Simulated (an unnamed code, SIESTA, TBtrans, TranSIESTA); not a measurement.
# Transport through Pb(111) with the stacking steps - - -, part 2 of 4

Aim: how much does the transmission of Pb(111) with the stacking steps - - - hang on the level of theory? The current runs along the third cell vector; the first and last atoms are layers of the leads.

SIESTA 5.4.2, TranSIESTA 5.4.2, TBtrans 5.4.2 and the unnamed code; PBE, numerical atomic orbitals (DZP), PseudoDojo norm-conserving files converted to PSML; other levels are named step by step (the session's first sound run).

So far. Step 2 (The electrode): SIESTA lists orbital radii in bohr. The longest on the lead's atoms, 7.64 bohr, is 4.04 Å, so two such orbitals overlap up to 8.09 Å; the nearest atoms of layers two apart are 11.80 Å apart. The projectors of the pseudopotentials let the Hamiltonian reach a little farther than the overlap. Step 3 (The junction at zero bias, case PBE, DZP): The open region is not held to a fixed charge; it ends 0.0050 electron over neutrality, which is small.

## (4) T(E) at 0 V, case PBE, DZP

This step: PBE, numerical atomic orbitals (DZP), PseudoDojo norm-conserving files converted to PSML; open system by non-equilibrium Green functions (TBtrans 5.4.2).

With the Hamiltonian fixed, the transmission follows on an energy grid along the real axis; no further self-consistency is needed.

TBT.fdf reads:

```
TS.Voltage 0 eV
%block TBT.k
  14 0 0 0.0
  0 14 0 0.0
  0 0 1 0.0
%endblock TBT.k
%block TBT.Contour.line
  from -1.02 eV to 1.02 eV
  delta 0.04 eV
  method mid-rule
%endblock TBT.Contour.line
TBT.T.Bulk true
TBT.DOS.Gf true
TBT.T.Eig 0
TBT.Elecs.Eta 0.0001 eV
%include DEV.fdf
```

The run is started by

```console
> OMP_NUM_THREADS=1 mpirun -n 4 tbtrans TBT.fdf > dzp.tbt0.out
```

Numbers of over 12 decimals in the logs are rounded to 6 here.

The log of the run:

```text
[set-up: chosen lines alone; mixer, timer, moment and ruler lines and repeats of a warning are left out throughout]
                           *  WELCOME TO TBtrans  *
reinit: Reading from file TBT.fdf
reinit: System Label: DEV
tbt: Number of transport k-points = 100
tbt: Electronic temperature (reference)             =  300.0000 K
tbt: No applied bias
tbt:           >> Electrodes <<
tbt: >> Left
tbt:   Chemical shift                               =    0.000000 eV
tbt:   Electronic temperature                       =  300.000000 K
tbt:   Electrode self-energy imaginary Eta          =  0.1000E-03 eV
tbt: >> Right
tbt:   Chemical shift                               =    0.000000 eV
tbt:   Electronic temperature                       =  300.000000 K
tbt:   Electrode self-energy imaginary Eta          =  0.1000E-03 eV
ts:              >> TBtrans contour <<
 Left principal cell is perfect!
 Right principal cell is perfect!
Region (9): [A]-device
  [ 4 -- 12 ]
  [ 1 -- 3 ]
  [ 4 -- 5 ]
  [ 13 -- 15 ]
  [ 11 -- 12 ]
Region (5): [TRI] device region
tbt: Estimated file size of DEV.TBT.nc: 5.319 MB
[...]
Currents (ensure entire Fermi function window):
Left -> Right, V [V] / I [A]:  0.00000     V /  0.00000     A
Left -> Right, V [V] / P [W]:  0.00000     V /  0.00000     W
```

This step gave:

| Item | Value |
| --- | --- |
| transmission at the Fermi level | 1.100 |
| open channels of the lead | 1.229 |
| conductance | 1.111 G₀ |
| conductance per area | 7.85e14 S/m² |

One spin. The transmission by energy, zero at the Fermi level:

energy (eV), transmission and a bar from the least value:
```
   -1.000       0.96 
   -0.920       0.97 #
   -0.800       0.98 ##
   -0.720       1.04 #########
   -0.600       1.12 ###################
   -0.560       1.15 ######################
   -0.520       1.13 ####################
   -0.440       1.12 ###################
   -0.320       1.03 #########
   -0.240       1.02 #######
   -0.160       1.05 ##########
   -0.040       1.10 #################
    0.000       1.10 ################
    0.040       1.14 #####################
    0.160       1.09 ################
    0.240       1.08 ##############
    0.320       1.15 ######################
    0.440       1.19 ###########################
    0.520       1.18 ##########################
    0.600       1.12 ###################
    0.720       1.04 #########
    0.800       1.14 ######################
    0.920       1.16 ########################
    1.000       1.22 ##############################
```

At the mean Fermi level; k in fractions of b1, b2. Transmission by k, the first 40 of 100 rows:

```csv
k1,k2,weight,t
-0.4286,-3.97e-17,0.0102,0.9999
-0.3571,-4.71e-18,0.0102,1.877
-0.2857,-3.45e-18,0.0102,1.975
-0.2143,-1.99e-17,0.0102,0.9983
-0.1429,-1.73e-18,0.0102,0.9999
-0.07143,-8.63e-19,0.0102,1
0,0,0.005102,1
0.5,3.29e-17,0.005102,2.25e-10
-0.4286,0.07143,0.0102,0.9709
-0.3571,0.07143,0.0102,0.9994
-0.2857,0.07143,0.0102,1.984
-0.2143,0.07143,0.0102,0.9849
-0.1429,0.07143,0.0102,0.9998
-0.07143,0.07143,0.0102,0.9999
0,0.07143,0.0102,1
0.07143,0.07143,0.0102,1
0.1429,0.07143,0.0102,0.9999
0.2143,0.07143,0.0102,0.9998
0.2857,0.07143,0.0102,0.985
0.3571,0.07143,0.0102,1.984
0.4286,0.07143,0.0102,0.9994
0.5,0.07143,0.0102,0.9709
-0.4286,0.1429,0.0102,1.65e-8
-0.3571,0.1429,0.0102,0.9999
-0.2857,0.1429,0.0102,0.9998
-0.2143,0.1429,0.0102,1.883
-0.1429,0.1429,0.0102,0.9989
-0.07143,0.1429,0.0102,0.9998
0,0.1429,0.0102,0.9999
0.07143,0.1429,0.0102,0.9999
0.1429,0.1429,0.0102,0.9999
0.2143,0.1429,0.0102,0.9998
0.2857,0.1429,0.0102,0.9989
0.3571,0.1429,0.0102,1.883
0.4286,0.1429,0.0102,0.9998
0.5,0.1429,0.0102,0.9999
-0.4286,0.2143,0.0102,1.279
-0.3571,0.2143,0.0102,1.279
-0.2857,0.2143,0.0102,0.2291
-0.2143,0.2143,0.0102,0.838
```

Mulliken DOS an atom, one spin over height of the atomic layer and energy from the Fermi level.

Ten even steps from '_' (0.180 states/eV) to '@' (0.449 states/eV), each cell a mean:
```
==--::----::--====
==++--++++--++++==
++++==++++==++++++
--==++====++==--==
--====::::====::==
--====----====--==
------------------
**--@@****@@--**--
..................
................::
::::::....::::::--
..::........::....
..::::....::::....
..::::....::::....
::::::::::::::::::
------====--------
====--====--======
==++++++++++++++++
::----------------
__________________
__________________
__..________..____
```
Columns: height of the atomic layer (Å) from 10.2 to 33.4; rows upwards: energy from the Fermi level (eV) from -1 to 1.

One spin. The open channels of the lead by energy, zero at the Fermi level:

energy (eV), open channels of the lead and a bar from the least value:
```
   -1.000       1.05 
   -0.920       1.05 
   -0.880       1.05 
   -0.800       1.05 
   -0.720       1.14 ######
   -0.640       1.23 ###########
   -0.600       1.23 ###########
   -0.520       1.29 ###############
   -0.440       1.26 #############
   -0.360       1.26 #############
   -0.320       1.26 #############
   -0.240       1.17 #######
   -0.160       1.17 ########
   -0.120       1.23 ###########
   -0.040       1.23 ###########
    0.000       1.23 ###########
    0.040       1.29 ###############
    0.120       1.26 #############
    0.160       1.26 #############
    0.240       1.26 #############
    0.320       1.26 #############
    0.360       1.35 ###################
    0.440       1.38 #####################
    0.520       1.44 ########################
    0.600       1.38 #####################
    0.640       1.38 #####################
    0.720       1.32 #################
    0.800       1.41 ######################
    0.880       1.47 ##########################
    0.920       1.48 ###########################
    1.000       1.54 ##############################
```

One spin; device region. Density of states, device against energy, zero at the Fermi level; read off at these points:

```csv
energy (eV),"density of states, device (states/eV)"
-1.000,1.79
-0.960,1.75
-0.880,1.72
-0.840,1.71
-0.800,1.72
-0.720,2.20
-0.680,2.55
-0.640,2.83
-0.600,2.97
-0.560,2.89
-0.520,2.61
-0.440,2.51
-0.400,2.68
-0.360,2.42
-0.280,1.92
-0.240,2.17
-0.200,2.02
-0.120,2.16
-0.080,2.02
-0.040,1.97
0.000,2.02
0.040,2.28
0.080,2.30
0.120,1.99
0.200,2.00
0.240,2.01
0.280,2.08
0.320,4.20
0.360,2.54
0.400,2.48
0.440,2.50
0.480,2.69
0.520,2.49
0.560,2.44
0.640,2.61
0.680,2.47
0.720,2.98
0.800,2.95
0.840,2.96
0.880,2.71
0.960,2.51
1.000,2.46
```

The conductance is 1.11 G0. By hand: With G0 = 2e²/h = 77.48 µS, G = 1.11 × 77.48 µS = 86.0 µS, a resistance of 11.6 kΩ a cell. Per area that is a resistance of 0.00127 Ω µm², or 0.140 fΩ m² once the contact resistance of the lead's 1.248 channels (thermal mean) is taken off.

## (5) The same cell by plane waves

This step: PBE, plane waves with PAW; transmission by layers (unnamed code).

Plane waves have no basis tied to the atoms, so this run checks the orbital bases from outside. It uses PAW potentials and a periodic cell whose end atoms stand for the leads. Level: PBE, plane waves with PAW; transmission by layers.

input.yaml reads:

```yaml
crystal:
  lattice:
    - [3.5567471094, 0.0, 0.0]
    - [1.7783735547, 3.0802333515, 0.0]
    - [0.0, 0.0, 43.5610778104]
  atoms:
    - { symbol: Pb, position: [0.0, 0.0, 0.0333333333] }
    - { symbol: Pb, position: [0.333333333, 0.333333333, 0.1] }
    - { symbol: Pb, position: [0.666666667, 0.666666667, 0.1666666667] }
    - { symbol: Pb, position: [0.0, 0.0, 0.2333333333] }
    - { symbol: Pb, position: [0.333333333, 0.333333333, 0.3] }
    - { symbol: Pb, position: [0.666666667, 0.666666667, 0.3666666667] }
    - { symbol: Pb, position: [0.333333333, 0.333333333, 0.4333333333] }
    - { symbol: Pb, position: [0.0, 0.0, 0.5] }
    - { symbol: Pb, position: [0.666666667, 0.666666667, 0.5666666667] }
    - { symbol: Pb, position: [0.0, 0.0, 0.6333333333] }
    - { symbol: Pb, position: [0.333333333, 0.333333333, 0.7] }
    - { symbol: Pb, position: [0.666666667, 0.666666667, 0.7666666667] }
    - { symbol: Pb, position: [0.0, 0.0, 0.8333333333] }
    - { symbol: Pb, position: [0.333333333, 0.333333333, 0.9] }
    - { symbol: Pb, position: [0.666666667, 0.666666667, 0.9666666667] }
kpoints:
  mp_grid: { grid: [8, 8, 1] }
hamiltonian:
  xc: pbe
scf:
  occupations: { method: fermi_dirac, width: 0.05 }
output:
  transmission: { leads: [[0, 3]], e_range: [-1.0, 1.0], de: 0.04, kmesh: [14, 14] }
  write_potential: true
  write_density: true
  volumetric_format: npy
```

The run is started by

```console
> dft run input.yaml --threads 4 --pin off --max-ram 8192MiB --backend cpu --events-out ev --progress --plain --runs-dir out
```

The log of the run:

```text
Engine: dft, aarch64-unknown-linux-gnu
Pseudopotentials: kind: paw
Pseudopotential: Pb, paw, valence charge 14, recommended cutoff 420 eV (normal), Pb.paw
Functional definition: PBE
  parameter kappa = 0.804
  parameter beta = 0.066725
  exchange = pbe_x(kappa = kappa, mu = beta*pi^2/3)
  correlation = pbe_c(beta = beta)
Crystal: 15 atoms, lattice volume = 477.238 Å³
Basis set: ecut = 420 eV, 9211 PW (Γ)
Bands: 126, of which v1, the nominal top of the filled ones, is band 105 counted from 1 (104 counted from 0)
Symmetry: 12 space group operations
Space group: P-3m1 (ITA 164), of the structure as read, at distance tolerance 7.8e-5 Å
k-points: 10 of 64
Non-local potential: Pb, projectors of the file, l = 0: 2, l = 1: 2, l = 2: 2, l = 3: 2
PAW form: soft (Blöchl's): semilocal exchange-correlation on the pseudo side does not see the compensation charge
PAW one-centre angular grid: Pb, 590 points (default); XC on 64 Gauss nodes
Initial density: superposition of atomic densities (neutral atoms: chi_scale 0, normalization atom), corrected by the library's trained network
Initial wavefunctions: pseudopotential atomic-orbital guess
Functional: x = pbe(κ = 0.804, μ = 0.219515), c = pbe(β = 0.066725)
SCF iter   1: F=—  HF=-178596.320549 eV  |F-HF|=—  |Δ(HF+E_count)|=         —  Δρ=6.78e-4  dr2=1.13e-1  ethr=1.77e-3  ⟨swp⟩=7.7  Hψ=5804  notcnv=0  defer=12
preconditioner: auto → Kerker (q_TF=auto, 2.379 Å⁻¹)  [metal: Δε(μ)=0.031 eV  Ē_g=15.909 eV  σ=0.050 eV  W_gap=0.15  n_scr=134 (ndim 8)  ℏωp=24.6 eV  f_vac=0.000  D(μ)=6.46/eV (n_scr^D=20)]
SCF iter   2: F=—  HF=-178596.321673 eV  |F-HF|=—  |Δ(HF+E_count)|=   1.12e-3  Δρ=4.71e-4  dr2=6.54e-2  ethr=5.36e-5  ⟨swp⟩=1.8  Hψ=1480  notcnv=0  defer=20
SCF iter   3: F=—  HF=-178596.321231 eV  |F-HF|=—  |Δ(HF+E_count)|=   4.42e-4  Δρ=1.06e-4  dr2=4.35e-3  ethr=3.11e-5  ⟨swp⟩=1.0  Hψ=1174  notcnv=0  defer=20
SCF iter   4: F=—  HF=-178596.321209 eV  |F-HF|=—  |Δ(HF+E_count)|=   2.17e-5  Δρ=4.85e-5  dr2=2.45e-4  ethr=2.07e-6  ⟨swp⟩=1.0  Hψ=1174  notcnv=0  defer=20
SCF iter   5: F=—  HF=-178596.321200 eV  |F-HF|=—  |Δ(HF+E_count)|=   8.63e-6  Δρ=1.37e-5  dr2=9.81e-6  ethr=1.17e-7  ⟨swp⟩=1.0  Hψ=1174  notcnv=0  defer=20
SCF iter   6: F=—  HF=-178596.321151 eV  |F-HF|=—  |Δ(HF+E_count)|=   4.90e-5  Δρ=4.26e-6  dr2=1.42e-6  ethr=4.67e-9  ⟨swp⟩=1.8  Hψ=1241  notcnv=0  defer=20
SCF iter   7: F=-178596.321151 eV  HF=-178596.321151 eV  |F-HF|=3.80e-8  |Δ(HF+E_count)|=   1.62e-8  Δρ=1.50e-6  dr2=5.14e-8  ethr=4.76e-11  ⟨swp⟩=9.0  Hψ=4930  notcnv=0
SCF 1 converged in 7 iterations: F = -178596.321151 eV  dr2 = 5.14e-8
  greatest PAW one-centre occupation: 0.978 electrons in one spin orbital (limit 2), on the Pb atom at site 10 (counted from 0), in its partial waves of l = 2
transmission: 131 of 1296 steps passed
transmission: 263 of 1296 steps passed
[...]
transmission: 1296 of 1296 steps passed
SCF converged after 7 iterations
Free energy (F): -178596.321151 eV
Harris-Foulkes:  -178596.321151 eV  (|F-HF|=3.80e-8)
Internal energy: -178596.268744 eV  (E = F + TS)
E sigma→0 (E₀):  -178596.294948 eV
Entropy (-TS):   -0.052407 eV (-3.494 meV/atom)
Fermi energy:    10.348303 eV
--- Per-component energies (eV) ---
  E_band       = -690.144856
  E_kinetic    = 4325.771861
  E_local      = -15703.662276  (includes V_loc(G=0)·N_el)
  E_nonlocal   = 5243.009614
  E_hartree    = 6223.427547
  E_xc         = -3308.464056
  E_vxc        = -1983.005074  (∫ρ·V_xc dr)
  E_paw        = -156082.225001  (= ΣΔE_a)
  E_vpaw       = -5019.111975  (= ΣTr[D̂ρ^β])
  E_aug_tail   = 0.000741  (compensation charges beyond the density's cutoff)
  E_ewald      = -19294.127175
  E_smearing   = -0.052407  (= −TS)
  E_closure    = 0.000000  (closes the sum)
  Σ components = -178596.321151   (vs F -178596.321151, Δ=0.00e0)
--- Band table (eV; the first three rows and the last of 10) ---
  k-point 0: bands = [... 101 lower, 14.3863, 15.5941, 15.5941, 15.6020, 15.6020, 15.7147, 15.7147, 15.7208, ... 17 higher]
  k-point 1: bands = [... 101 lower, 13.2943, 13.4534, 13.4580, 13.6499, 13.7497, 13.8616, 14.0757, 14.3369, ... 17 higher]
  k-point 2: bands = [... 101 lower, 10.6387, 10.6958, 10.9927, 11.1483, 11.3059, 11.5382, 12.0067, 12.0529, ... 17 higher]
  k-point 9: bands = [... 101 lower, 8.3565, 8.3874, 8.5047, 8.7003, 9.1584, 9.2767, 9.3731, 9.4201, ... 17 higher]
--- Transmission ---
  basis      : 91 plane waves across, 54 finite elements along
  points     : 24, standing for a mesh of 14 x 14
  energies   : 51 from -1.000000 to 1.000000 eV about the Fermi level, 0.040000 eV apart; the leads are filled to 0.000000 eV, and channels, transmission and decay are at 0.000000 eV
  crystal 0  : Pb3, at the sites [0, 3], period 8.7122 Å, over 37.75 Å; its Hamiltonian steps by up to 10.1 meV
    offset         : up to 0.0000 Å between an atom of the period and one for which it stands
    channels       : 1.290816e0 a spin
    conductance    : none, the energies end too early or step too widely for 300 K: set another output.transmission.e_range or a lower de, or, where they end at an eighth of basis.ecutwfc, a higher one
    slowest decay  : 0.0631 /Å at (-0.4286, 0.1429)
  junction   : crystal 0 to crystal 0, -0.00 to 34.85 Å
    transmission   : 1.136721e0 a spin
    conductance    : none, the energies end too early or step too widely for 300 K: set another output.transmission.e_range or a lower de, or, where they end at an eighth of basis.ecutwfc, a higher one
```

Run time: 63 s. Hardware: 4 threads; peak memory 1.6 GiB.

The column dr2 measures how far the density is from self-consistency, as an energy; F and HF (Harris–Foulkes) agree once it is small.

This step gave:

```
free energy                     : -178596.3212 eV
transmission at the Fermi level : 1.137
```

One spin. Table of transmission by energy, zero at the Fermi level:

energy (eV), transmission and a bar from the least value:
```
   -1.000       0.97 
   -0.920       0.97 #
   -0.800       1.03 ######
   -0.720       1.08 ############
   -0.600       1.16 ####################
   -0.520       1.12 ###############
   -0.440       1.10 ##############
   -0.320       0.97 
   -0.240       1.04 ########
   -0.160       1.11 ###############
   -0.040       1.10 ##############
    0.000       1.14 #################
    0.040       1.10 ##############
    0.160       1.08 ###########
    0.240       1.12 ################
    0.320       1.18 #####################
    0.440       1.18 ######################
    0.520       1.13 ################
    0.600       1.10 ##############
    0.720       1.14 #################
    0.800       1.16 ####################
    0.920       1.22 ##########################
    1.000       1.26 ##############################
```

One spin. Table of open channels of the lead by energy, zero at the Fermi level:

energy (eV), open channels of the lead and a bar from the least value:
```
   -1.000       1.05 
   -0.920       1.05 
   -0.800       1.11 ####
   -0.720       1.20 #########
   -0.600       1.29 ###############
   -0.520       1.32 #################
   -0.440       1.26 #############
   -0.320       1.11 ####
   -0.240       1.17 ########
   -0.160       1.23 ###########
   -0.040       1.23 ###########
    0.000       1.29 ###############
    0.040       1.26 #############
    0.160       1.26 #############
    0.240       1.29 ###############
    0.320       1.35 ###################
    0.440       1.44 ########################
    0.520       1.38 #####################
    0.600       1.38 #####################
    0.720       1.47 ##########################
    0.800       1.47 ##########################
    0.920       1.54 ##############################
    1.000       1.54 ##############################
```

The transmission at the Fermi level is 1.14.

The transmission at the Fermi level comes to 1.14.

[end of part 2 of 4]

[Logs are printed without paths, hosts, clocks, repeated set-up lines and the standing remarks that a program may print on its own settings, such as how far it seeks lower states.]

[Hosts, paths, dates, database ids (printed as entryN), source tags and the programs' standing remarks are cut or masked in the printed files.]

[The hand estimate by Mott's formula is printed only where it lies within 25 % of the full integral.]
